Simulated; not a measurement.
# 1T-ZnBr2 monolayer: dipole of the cell against applied field, fitted and tested on a withheld row

System: 1T-ZnBr2 monolayer, 2 Br and 1 Zn in the cell. Cell as run: a = 3.586, b = 3.586, c = 20.973 Å, angles 90.0, 90.0, 120.0°, 3 atoms. From the study “1T-ZnBr2 monolayer in a perpendicular field”.

Method: plane-wave DFT, RPBE-D3(BJ), built-in PAW (set soft_1); response to a field along the normal, atoms held; PAW set soft_1. The program's warnings: xc potential rough in thin density. Semilocal functionals give gaps that are too small, and excitons are not included. The field series itself is without spin-orbit coupling. RPBE with D3(BJ) overbinds, and the relaxed cell is some per cent too small.

The table, with one value held back:

```
applied field (V/Å)  dipole of the cell (e·Å)
              -0.25                   -0.0717
              -0.03                   -0.0086
                  0                    0.0000
               0.03                    0.0086
               0.15                         ?
               0.25                    0.0717
```

**Question.** What dipole of the cell should the row at applied field = 0.15 V/Å hold? Fit a suitable law to the other rows.

**Law.** In a weak field the induced dipole is proportional to the field, so the points should lie on a straight line whose intercept is the permanent dipole. In symbols, p = c0 + c1 F, with dipole of the cell in e·Å.

**Fit.** Least squares on 5 rows: the means are 0 for F and 0 for the value; the sums about the means are Sxx = 0.1268 and Sxy = 0.036366. So c1 = Sxy/Sxx = 0.286798 and c0 = 0 − c1 × 0 = 0.

```
applied field (V/Å)  computed       fit  computed − fit
              -0.25   -0.0717  -0.07170         0.00000
              -0.03   -0.0086  -0.00860         0.00000
                  0    0.0000   0.00000         0.00000
               0.03    0.0086   0.00860         0.00000
               0.25    0.0717   0.07170         0.00000
```

The slope, 0.287 e Å²/V, is the response of the cell; times 14.40 eV Å it is a polarisability volume α of 4.13 Å³. Over the cell's area of 11.14 Å², 4πα/A = 4.66 Å, which in a slab model is d (1 − 1/ε).

**Prediction.** At applied field = 0.15 V/Å the law predicts 0.04302 e·Å. The computed value is 0.0430 e·Å, within one unit of its last digit of the prediction. The row lies between fitted rows, so this is an interpolation. The miss is of the size of the rounding of the printed values.

Measured cost of this study's runs, whether or not they are used above (RPBE-D3(BJ), ZnBr2, 3 atoms, k-mesh 18×18×1, cutoff 420 eV), all on 4 threads of AMD EPYC 7571, shared host:

| run | runs | wall time |
| --- | --- | --- |
| SCF, bands and DOS | 2 | 33 to 34 s each |
| SCF and bands | 4 | 19 to 20 s each |

[Logs are printed without paths, hosts, clocks, repeated set-up lines and the standing remarks that a program may print on its own settings, such as how far it seeks lower states.]

[Hosts, paths, dates, database ids (printed as entryN), source tags and the programs' standing remarks are cut or masked in the printed files.]

[Maps of the electrostatic potential energy from the program leave out the sawtooth potential of an applied field or a dipole correction, so their vacuum need not be flat; planar profiles and work functions include it.]
